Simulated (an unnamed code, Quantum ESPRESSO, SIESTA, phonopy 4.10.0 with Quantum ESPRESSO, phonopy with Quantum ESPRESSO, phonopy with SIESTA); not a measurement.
**Rb3SCl (Pm-3m): what a setting does to phonons from forces**

Which setting is enough for the force constants of Rb3SCl (Pm-3m)?

Main program and level: Quantum ESPRESSO 7.5; DFT LDA, plane waves, GBRV ultrasoft pseudopotentials (first level).

The structure was built from a prototype and need not be the compound's stable phase.

### 1. Set-up

It takes space group Pm-3m (No. 221, cubic). The conventional cell has a = 6.384 Å, b = 6.384 Å, c = 6.384 Å, α = 90.00°, β = 90.00°, γ = 90.00°. Cl has 12 Rb at 4.51 Å nearest. S has 6 Rb at 3.19 Å nearest. Rb has 2 S at 3.19 Å nearest. Farther neighbours and most contacts between anions are not listed.

### 2. A probe with smearing

A cheap run with smearing and empty bands tells whether the crystal has a gap, which sets the smearing width and the k meshes later on.

This step: DFT LDA, scalar-relativistic, plane waves, PAW; PAW set soft_1 (unnamed code).

Contents of input.yaml:

```yaml
crystal:
  lattice:
    - [6.384, 0.0, 0.0]
    - [0.0, 6.384, 0.0]
    - [0.0, 0.0, 6.384]
  atoms:
    - { symbol: Cl, position: [0.0, 0.0, 0.0] }
    - { symbol: S, position: [0.5, 0.5, 0.5] }
    - { symbol: Rb, position: [0.5, 0.5, 0.0] }
    - { symbol: Rb, position: [0.5, 0.0, 0.5] }
    - { symbol: Rb, position: [0.0, 0.5, 0.5] }
kpoints:
  mp_grid: { grid: [4, 4, 4] }
hamiltonian:
  xc: lda
  pseudopotentials: { kind: paw, paw: { folder: soft_1 }, xc_functional: pbe }
scf:
  occupations: { method: gaussian, width: 0.1 }
output:
  forces: true
  stress: true
  eigenvalues: true
```

Run with:

```
$ dft run input.yaml --threads 4 --pin off --max-ram 9216MiB --backend cpu --events-out ev --progress --plain --runs-dir out
```

Numbers of over 12 decimals in the logs are rounded to 6 here.

What it wrote:

```text
Engine: dft, x86_64-unknown-linux-gnu
Pseudopotentials: kind: paw
Pseudopotential: Cl, paw, valence charge 7, recommended cutoff 420 eV (normal), soft_1/Cl.paw
Pseudopotential: S, paw, valence charge 6, recommended cutoff 420 eV (normal), soft_1/S.paw
Pseudopotential: Rb, paw, valence charge 9, recommended cutoff 420 eV (normal), soft_1/Rb.paw
Functional definition: SPW92
  exchange = slater_x
  correlation = pw_c
Crystal: 5 atoms, lattice volume = 260.183 Å³
Basis set: ecut = 420 eV, 5041 PW (Γ)
Bands: 25, of which v1, the nominal top of the filled ones, is band 20 counted from 1 (19 counted from 0)
Symmetry: 48 space group operations
Space group: Pm-3m (ITA 221), of the structure as read, at distance tolerance 6.4e-5 Å
k-points: 10 of 64
Non-local potential: Cl, projectors of the file, l = 0: 2, l = 1: 2, l = 2: 1
Non-local potential: S, projectors of the file, l = 0: 2, l = 1: 2, l = 2: 1
[...]
Σ components = -11431.487851   (vs F -11431.487851, Δ=0.00e0)
--- Forces (eV/Å), atoms counted from 1 ---
  atom   1  Cl     0.00000000    -0.00000000    -0.00000000
  atom   2  S      0.00000000    -0.00000000     0.00000000
  atom   3  Rb     0.00000000    -0.00000000     0.00000000
  atom   4  Rb     0.00000000     0.00000000     0.00000000
  atom   5  Rb     0.00000000     0.00000000     0.00000000
  max |Σ_I F_I| component: 8.14e-30 eV/Å
--- Stress (GPa, compression-positive) ---
       -1.440575      -0.000000      -0.000000
       -0.000000      -1.440575       0.000000
       -0.000000       0.000000      -1.440575
  P = ⅓ Tr σ = -1.4406 GPa (-14.406 kbar)
--- Band table (eV; the first three rows and the last of 10) ---
  k-point 0: bands = [... 16 lower, -0.5358, 1.2433, 1.2433, 1.2433, 2.4411, 4.5834, 4.5834, 5.3177]
  k-point 1: bands = [... 16 lower, -0.5402, 0.8134, 1.2034, 1.2034, 2.8932, 4.5553, 4.8983, 5.4490]
  k-point 2: bands = [... 16 lower, -0.5446, 0.4635, 1.1653, 1.1653, 3.8101, 3.8415, 5.4451, 5.6307]
  k-point 9: bands = [... 16 lower, -0.5793, 0.3455, 0.3455, 0.3455, 4.9575, 5.1973, 5.1973, 5.1973]
[key lines of the parts left out:]
SCF converged after 10 iterations
Free energy (F): -11431.487851 eV
Fermi energy:    1.846859 eV
```

Elapsed: 3.1 s, on 4 threads of Intel Xeon at 2.50GHz (Skylake/Cascade Lake), shared host; peak memory 0.51 GiB; 9.6 s of CPU time.

Worked out from the results:

- pressure: -1.441 GPa
- gap on the k-mesh: 1.198 eV
- volume per atom: 52.04 Å³

A gap of 1.2 eV opens on this mesh, so the crystal is taken as an insulator; the start stands at -1.4 GPa.

### 3. The level's own cell, Quantum ESPRESSO LDA

A level has its own equilibrium cell, which is sought here; levels that aren't relaxed below take the first one's cell. Plane waves with GBRV ultrasoft potentials: the basis doesn't move with the atoms and converges with the cutoff.

This step: DFT LDA, plane waves, GBRV ultrasoft pseudopotentials (Quantum ESPRESSO 7.5).

Contents of relax.py:

```python
import os
import numpy as np
from ase.io import read, write
from ase.calculators.espresso import Espresso, EspressoProfile
from ase.constraints import FixSymmetry
from ase.optimize import BFGS
from ase.filters import FrechetCellFilter

def calculator(label):
    return Espresso(profile=EspressoProfile(command='mpirun -n 4 pw.x -nk 4', pseudo_dir=os.path.abspath('pseudo')), directory=label,
                    pseudopotentials={'Cl': 'Cl.upf', 'S': 'S.upf', 'Rb': 'Rb.upf'}, kpts=(4, 4, 4),
                    input_data=dict(ecutwfc=54.0, ecutrho=324.0, occupations='smearing', smearing='gaussian', degauss=0.002, conv_thr=1e-10,
                                    mixing_beta=0.7, electron_maxstep=200, tprnfor=True, tstress=True, disk_io='none'))

atoms = read('POSCAR')
atoms.set_constraint(FixSymmetry(atoms, symprec=1e-3))
atoms.calc = calculator('relax')
opt = BFGS(FrechetCellFilter(atoms), trajectory='relax.traj')
if not opt.run(fmax=0.002, steps=80):
    raise RuntimeError('relaxation not converged')
print('cell', atoms.cell.cellpar().round(4), 'volume per atom', round(atoms.get_volume() / len(atoms), 4))
```

Contents of POSCAR:

```
Cl S  Rb
 1.0000000000000000
     6.3840000000000003    0.0000000000000000    0.0000000000000000
     0.0000000000000000    6.3840000000000003    0.0000000000000000
     0.0000000000000000    0.0000000000000000    6.3840000000000003
 Cl  S   Rb 
   1   1   3
Direct
  0.0000000000000000  0.0000000000000000  0.0000000000000000
  0.5000000000000000  0.5000000000000000  0.5000000000000000
  0.5000000000000000  0.5000000000000000  0.0000000000000000
  0.5000000000000000  0.0000000000000000  0.5000000000000000
  0.0000000000000000  0.5000000000000000  0.5000000000000000
```

Run with:

```
$ python relax.py
```

What it wrote:

```text
[clock times left out]
Step          Energy          fmax
BFGS:    0    -2960.296435        0.473525
BFGS:    1    -2960.305878        0.463185
BFGS:    2    -2960.479410        0.100233
BFGS:    3    -2960.485478        0.021680
BFGS:    4    -2960.485844        0.000739
cell [ 6.07  6.07  6.07 90.   90.   90.  ] volume per atom 44.7299
```

Relaxation path:

```tsv
step	energy less that of the first step (eV)	volume (Å³)
1	0.0000	260.18
2	-0.0094	259.13
3	-0.1830	229.83
4	-0.1890	222.34
5	-0.1894	223.65
```

```tsv
conventional cell, symmetrised	before	after	change
a (Å)	6.384	6.070	-4.9 %
b (Å)	6.384	6.070	-4.9 %
c (Å)	6.384	6.070	-4.9 %
volume (Å³/atom)	52.04	44.73	-14.0 %
```

Final coordinates:

```
Cl S Rb
1.0
     6.07001    0.00000    0.00000
     0.00000    6.07001    0.00000
     0.00000    0.00000    6.07001
Cl S Rb
1 1 3
Direct
  0.00000 0.00000 0.00000
  0.50000 0.50000 0.50000
  0.50000 0.50000 0.00000
  0.50000 0.00000 0.50000
  0.00000 0.50000 0.50000
```

Worked out from the results:

```
volume per atom : 44.73 Å³
```

The cutoff is raised for this step, since the stress converges more slowly than the forces and a low one would shrink the cell.

### 4. Forces on displaced atoms, Quantum ESPRESSO LDA (own cell)

At the zone centre all cells move alike, so single atoms of the unit cell are moved, by 0.02 Å along the few directions that symmetry leaves unlike. A plane-wave run of another program serves as the yardstick of the series.

Contents of forces.py:

```python
import os
import numpy as np
from ase.io import read, write
from ase.calculators.espresso import Espresso, EspressoProfile
from glob import glob

def calculator(label):
    return Espresso(profile=EspressoProfile(command='mpirun -n 4 pw.x -nk 4', pseudo_dir=os.path.abspath('pseudo')), directory=label,
                    pseudopotentials={'Cl': 'Cl.upf', 'S': 'S.upf', 'Rb': 'Rb.upf'}, kpts=(4, 4, 4),
                    input_data=dict(ecutwfc=40.0, ecutrho=240.0, occupations='smearing', smearing='gaussian', degauss=0.002, conv_thr=1e-10,
                                    mixing_beta=0.7, electron_maxstep=200, tprnfor=True, tstress=False, disk_io='none'))

forces = []
for name in sorted(glob('POSCAR-*')):
    atoms = read(name, format='vasp')
    atoms.calc = calculator(name.replace('POSCAR', 'disp'))
    forces.append(atoms.get_forces())
    print(name, 'energy', round(atoms.get_potential_energy(), 6), 'eV  largest force', round(float(abs(forces[-1]).max()), 5), 'eV/A', flush=True)
np.save('forces.npy', np.array(forces))
```

Contents of POSCAR:

```
Cl S  Rb
 1.0000000000000000
     6.0700075999999985    0.0000000000000000    0.0000000000000000
     0.0000000000000000    6.0700075999999985    0.0000000000000000
     0.0000000000000000    0.0000000000000000    6.0700075999999985
 Cl  S   Rb 
   1   1   3
Direct
  0.0000000000000000  0.0000000000000000  0.0000000000000000
  0.5000000000000000  0.5000000000000000  0.5000000000000000
  0.5000000000000000  0.5000000000000000  0.0000000000000000
  0.5000000000000000  0.0000000000000000  0.5000000000000000
  0.0000000000000000  0.5000000000000000  0.5000000000000000
```

Contents of displace.py:

```python
import phonopy
from phonopy.interface.calculator import read_crystal_structure, write_supercells_with_displacements

cell, info = read_crystal_structure('POSCAR', interface_mode='vasp')
ph = phonopy.Phonopy(cell, supercell_matrix=[1, 1, 1], primitive_matrix='P')
ph.generate_displacements(distance=0.02)
write_supercells_with_displacements('vasp', ph.supercell, ph.supercells_with_displacements)
ph.save('phonopy_disp.yaml')
print(len(ph.supercells_with_displacements), 'displaced supercells of', len(ph.supercell), 'atoms')
```

Run with:

```
$ python displace.py
$ python forces.py
```

What it wrote:

```text
POSCAR-001 energy -2960.484216 eV  largest force 0.00843 eV/A
POSCAR-002 energy -2960.483397 eV  largest force 0.07426 eV/A
POSCAR-003 energy -2960.483669 eV  largest force 0.06821 eV/A
```

The largest force components lie between 0.0084 and 0.074 eV/Å. The forces are taken at 40 Ry, well under the cutoff of the relaxation, so they carry a larger basis error.

### 5. Force constants by phonopy, Quantum ESPRESSO LDA (own cell)

Forces over shifts give the constants, symmetry fills in the rest, and the drift of the forces is removed so that the acoustic modes vanish at Γ.

Contents of phonons.py:

```python
import numpy as np
import phonopy

ph = phonopy.load('phonopy_disp.yaml', produce_fc=False, is_nac=False)
f = np.load('forces.npy')
ph.forces = f - f.mean(axis=1, keepdims=True)
ph.produce_force_constants()
ph.symmetrize_force_constants()
ph.run_qpoints([[0, 0, 0]])
print('THz', np.round(ph.qpoints.frequencies[0], 3))
ph.set_irreps([0, 0, 0], degeneracy_tolerance=0.05)
ph.show_irreps()
```

Run with:

```
$ python phonons.py
```

What it wrote:

```text
THz [-2.12  -2.12  -2.12  -1.084 -1.084 -1.084 -0.    -0.     0.     1.914
  1.914  1.914  6.289  6.289  6.289]

-------------------------------
  Irreducible representations
-------------------------------
q-point: [0. 0. 0.]
Point group: m-3m
Point group at q-point: m-3m

Original rotation matrices:

     1         2         3         4         5         6
 --------  --------  --------  --------  --------  --------
  1  0  0  -1  0  0   0 -1  0   0  1  0  -1  0  0   1  0  0
  0  1  0   0 -1  0   1  0  0  -1  0  0   0 -1  0   0  1  0
  0  0  1   0  0 -1   0  0  1   0  0 -1   0  0  1   0  0 -1

     7         8         9        10        11        12
 --------  --------  --------  --------  --------  --------
  0  1  0   0 -1  0   1  0  0  -1  0  0   0 -1  0   0  1  0
 -1  0  0   1  0  0   0 -1  0   0  1  0  -1  0  0   1  0  0
  0  0  1   0  0 -1   0  0 -1   0  0  1   0  0 -1   0  0  1

    13        14        15        16        17        18
 --------  --------  --------  --------  --------  --------
 -1  0  0   1  0  0   0  1  0   0 -1  0   0  0  1   0  0 -1
  0  1  0   0 -1  0   1  0  0  -1  0  0   1  0  0  -1  0  0
  0  0 -1   0  0  1   0  0 -1   0  0  1   0  1  0   0 -1  0

    19        20        21        22        23        24
 --------  --------  --------  --------  --------  --------
  0  0  1   0  0 -1   0  0  1   0  0 -1   0  0  1   0  0 -1
  0 -1  0   0  1  0  -1  0  0   1  0  0   0  1  0   0 -1  0
  1  0  0  -1  0  0   0 -1  0   0  1  0  -1  0  0   1  0  0

    25        26        27        28        29        30
 --------  --------  --------  --------  --------  --------
  0  0 -1   0  0  1   0  0 -1   0  0  1   0  0 -1   0  0  1
  1  0  0  -1  0  0   0 -1  0   0  1  0  -1  0  0   1  0  0
  0 -1  0   0  1  0  -1  0  0   1  0  0   0  1  0   0 -1  0

    31        32        33        34        35        36
 --------  --------  --------  --------  --------  --------
  0  0 -1   0  0  1   0  1  0   0 -1  0   1  0  0  -1  0  0
[...]
37        38        39        40        41        42
 --------  --------  --------  --------  --------  --------
[...]
43        44        45        46        47        48
 --------  --------  --------  --------  --------  --------
[...]
Transformation matrix:

 1.000  0.000  0.000
 0.000  1.000  0.000
 0.000  0.000  1.000

Rotation matrices after transformation matrix:

     E         i        C4        S4       C4^2       sgh
 --------  --------  --------  --------  --------  --------
[...]
C4        S4       C4^2       sgh       C2        sgd
 --------  --------  --------  --------  --------  --------
[...]
C4^2       sgh       C2        sgd       C3        S6
 --------  --------  --------  --------  --------  --------
[...]
C2        sgd       C3        S6        C4        S4
 --------  --------  --------  --------  --------  --------
[...]
C3        S6        C2        sgd       C3        S6
 --------  --------  --------  --------  --------  --------
[...]
C4        S4        C3        S6        C4        S4
 --------  --------  --------  --------  --------  --------
[...]
0  1  0   0 -1  0   0  0  1   0  0 -1   0  0  1   0  0 -1
  1  0  0  -1  0  0   1  0  0  -1  0  0   0 -1  0   0  1  0

    C3        S6        C2        sgd       C3        S6
 --------  --------  --------  --------  --------  --------
  0 -1  0   0  1  0  -1  0  0   1  0  0   0 -1  0   0  1  0
  0  0  1   0  0 -1   0  0  1   0  0 -1   0  0 -1   0  0  1
 -1  0  0   1  0  0   0  1  0   0 -1  0   1  0  0  -1  0  0

    C2        sgd       C3        S6        C4        S4
 --------  --------  --------  --------  --------  --------
 -1  0  0   1  0  0   0  1  0   0 -1  0   1  0  0  -1  0  0
  0  0 -1   0  0  1   0  0 -1   0  0  1   0  0 -1   0  0  1
  0 -1  0   0  1  0  -1  0  0   1  0  0   0  1  0   0 -1  0

Character table:

  1 (  -2.120): T1u
    ( 3,   0.0) ( 3, 180.0) ( 1,   0.0) ( 1, 180.0) ( 1, 180.0) ( 1,   0.0)
    ( 1,   0.0) ( 1, 180.0) ( 1, 180.0) ( 1,   0.0) ( 1, 180.0) ( 1,   0.0)
    ( 1, 180.0) ( 1,   0.0) ( 1, 180.0) ( 1,   0.0) ( 0,   0.0) ( 0,   0.0)
    ( 1, 180.0) ( 1,   0.0) ( 0,   0.0) ( 0,   0.0) ( 1,   0.0) ( 1, 180.0)
    ( 0,   0.0) ( 0,   0.0) ( 1, 180.0) ( 1,   0.0) ( 0,   0.0) ( 0,   0.0)
    ( 1,   0.0) ( 1, 180.0) ( 0,   0.0) ( 0,   0.0) ( 1,   0.0) ( 1, 180.0)
    ( 0,   0.0) ( 0,   0.0) ( 1, 180.0) ( 1,   0.0) ( 0,   0.0) ( 0,   0.0)
    ( 1, 180.0) ( 1,   0.0) ( 0,   0.0) ( 0,   0.0) ( 1,   0.0) ( 1, 180.0)

  4 (  -1.084): T2u
    ( 3,   0.0) ( 3, 180.0) ( 1, 180.0) ( 1,   0.0) ( 1, 180.0) ( 1,   0.0)
    ( 1, 180.0) ( 1,   0.0) ( 1, 180.0) ( 1,   0.0) ( 1,   0.0) ( 1, 180.0)
    ( 1, 180.0) ( 1,   0.0) ( 1,   0.0) ( 1, 180.0) ( 0,   0.0) ( 0,   0.0)
    ( 1,   0.0) ( 1, 180.0) ( 0,   0.0) ( 0,   0.0) ( 1, 180.0) ( 1,   0.0)
    ( 0,   0.0) ( 0,   0.0) ( 1,   0.0) ( 1, 180.0) ( 0,   0.0) ( 0,   0.0)
    ( 1, 180.0) ( 1,   0.0) ( 0,   0.0) ( 0,   0.0) ( 1, 180.0) ( 1,   0.0)
    ( 0,   0.0) ( 0,   0.0) ( 1,   0.0) ( 1, 180.0) ( 0,   0.0) ( 0,   0.0)
    ( 1,   0.0) ( 1, 180.0) ( 0,   0.0) ( 0,   0.0) ( 1, 180.0) ( 1,   0.0)

  7 (   0.000): T1u
[...]
10 (   1.914): T1u
[...]
13 (   6.289): T1u
    ( 3,   0.0) ( 3, 180.0) ( 1,   0.0) ( 1, 180.0) ( 1, 180.0) ( 1,   0.0)
    ( 1,   0.0) ( 1, 180.0) ( 1, 180.0) ( 1,   0.0) ( 1, 180.0) ( 1,   0.0)
    ( 1, 180.0) ( 1,   0.0) ( 1, 180.0) ( 1,   0.0) ( 0,   0.0) ( 0,   0.0)
    ( 1, 180.0) ( 1,   0.0) ( 0,   0.0) ( 0,   0.0) ( 1,   0.0) ( 1, 180.0)
    ( 0,   0.0) ( 0,   0.0) ( 1, 180.0) ( 1,   0.0) ( 0,   0.0) ( 0,   0.0)
    ( 1,   0.0) ( 1, 180.0) ( 0,   0.0) ( 0,   0.0) ( 1,   0.0) ( 1, 180.0)
    ( 0,   0.0) ( 0,   0.0) ( 1, 180.0) ( 1,   0.0) ( 0,   0.0) ( 0,   0.0)
    ( 1, 180.0) ( 1,   0.0) ( 0,   0.0) ( 0,   0.0) ( 1,   0.0) ( 1, 180.0)
```

Numbers from this step:

```yaml
highest_optical_zone_centre_mode_no_lo_to_term: 209.8 cm⁻¹
lowest_optical_zone_centre_mode: -70.7 cm⁻¹
```

No LO-TO term; unit eigenvectors of the mass-weighted matrix. The modes at Γ (shares of kinetic energy by element, %) (negative means imaginary):

```tsv
mode	frequency (cm⁻¹)	symmetry	Cl %	S %	Rb %
1	-70.7	T1u	69	2	29
2	-70.7	T1u	69	2	29
3	-70.7	T1u	69	2	29
4	-36.1	T2u	0	0	100
5	-36.1	T2u	0	0	100
6	-36.1	T2u	0	0	100
7	0.0	T1u	11	10	79
8	0.0	T1u	11	10	79
9	0.0	T1u	11	10	79
10	63.8	T1u	20	20	60
11	63.8	T1u	20	20	60
12	63.8	T1u	20	20	60
13	209.8	T1u	0	68	31
14	209.8	T1u	0	68	31
15	209.8	T1u	0	68	31
```

Displacements in mode 3 (-70.7 cm⁻¹), the largest set to 1:
```
Cl1 -0.35  0.07  1.00
S2  -0.06  0.01  0.17
Rb3  0.10 -0.02  0.10
Rb4  0.10  0.01 -0.29
Rb5 -0.03 -0.02 -0.29
```

Displacements in mode 6 (-36.1 cm⁻¹), the largest set to 1:
```
Cl1  0.00  0.00  0.00
S2   0.00  0.00  0.00
Rb3 -0.27  0.09  0.00
Rb4  0.27  0.00  1.00
Rb5  0.00 -0.09 -1.00
```

The lowest optical mode at Γ is imaginary, 71i cm⁻¹.

### 6. Displaced cells, energy shift 0.001 Ry

The energy shift sets how far the orbitals reach: a small one means longer, softer and dearer orbitals. Strictly confined atomic orbitals (TZP) keep the basis small; forces then carry an error of the basis and a ripple from the real-space grid.

This step: DFT LDA, numerical atomic orbitals (TZP), PseudoDojo norm-conserving pseudopotentials converted to PSML (SIESTA 5.4.2).

Contents of forces.py:

```python
import os
import numpy as np
from ase.io import read, write
from ase.units import Rydberg
from ase.calculators.siesta import Siesta
from ase.calculators.siesta.parameters import Species
from glob import glob

def calculator(label):
    return Siesta(label='siesta', directory=label, command='mpirun -n 4 siesta < PREFIX.fdf > PREFIX.out', xc='PW92', basis_set='TZP',
                  energy_shift=0.001 * Rydberg, mesh_cutoff=800 * Rydberg, spin='non-polarized', pseudo_path=os.path.abspath('pseudo'), symlink_pseudos=True,
                  species=[Species(symbol=e, basis_set='TZP', pseudopotential=e + '.psml') for e in ['Cl', 'S', 'Rb']],
                  fdf_arguments={'kgrid.MonkhorstPack': ['4 0 0 0.0', '0 4 0 0.0', '0 0 4 0.0'], 'SCF.DM.Tolerance': 1e-6, 'MaxSCFIterations': 200, 'SCF.MustConverge': True,
                                 'ElectronicTemperature': '0.01 eV', 'SCF.Mixer.Weight': 0.2, 'SCF.Mixer.History': 8, 'Diag.ParallelOverK': True,
                                 'Grid.CellSampling': ['0.5 0.5 0.0', '0.5 0.0 0.5', '0.0 0.5 0.5']})

forces = []
for name in sorted(glob('POSCAR-*')):
    atoms = read(name, format='vasp')
    atoms.calc = calculator(name.replace('POSCAR', 'disp'))
    forces.append(atoms.get_forces())
    print(name, 'energy', round(atoms.get_potential_energy(), 6), 'eV  largest force', round(float(abs(forces[-1]).max()), 5), 'eV/A', flush=True)
np.save('forces.npy', np.array(forces))
```

POSCAR is that of step 4.

displace.py is that of step 4.

Run with:

```
$ python displace.py
$ python forces.py
```

What it wrote:

```text
POSCAR-001 energy -2964.747309 eV  largest force 0.00835 eV/A
POSCAR-002 energy -2964.746134 eV  largest force 0.11427 eV/A
POSCAR-003 energy -2964.746567 eV  largest force 0.10126 eV/A
```

The largest force components lie between 0.0083 and 0.11 eV/Å.

(Part 1 of 3 ends here.)

[Host names and launcher messages were left out of these logs when they were recorded.]

[Logs are printed without paths, hosts, clocks, repeated set-up lines and the standing remarks that a program may print on its own settings, such as how far it seeks lower states.]

[Hosts, paths, dates, database ids (printed as entryN), source tags and the programs' standing remarks are cut or masked in the printed files.]
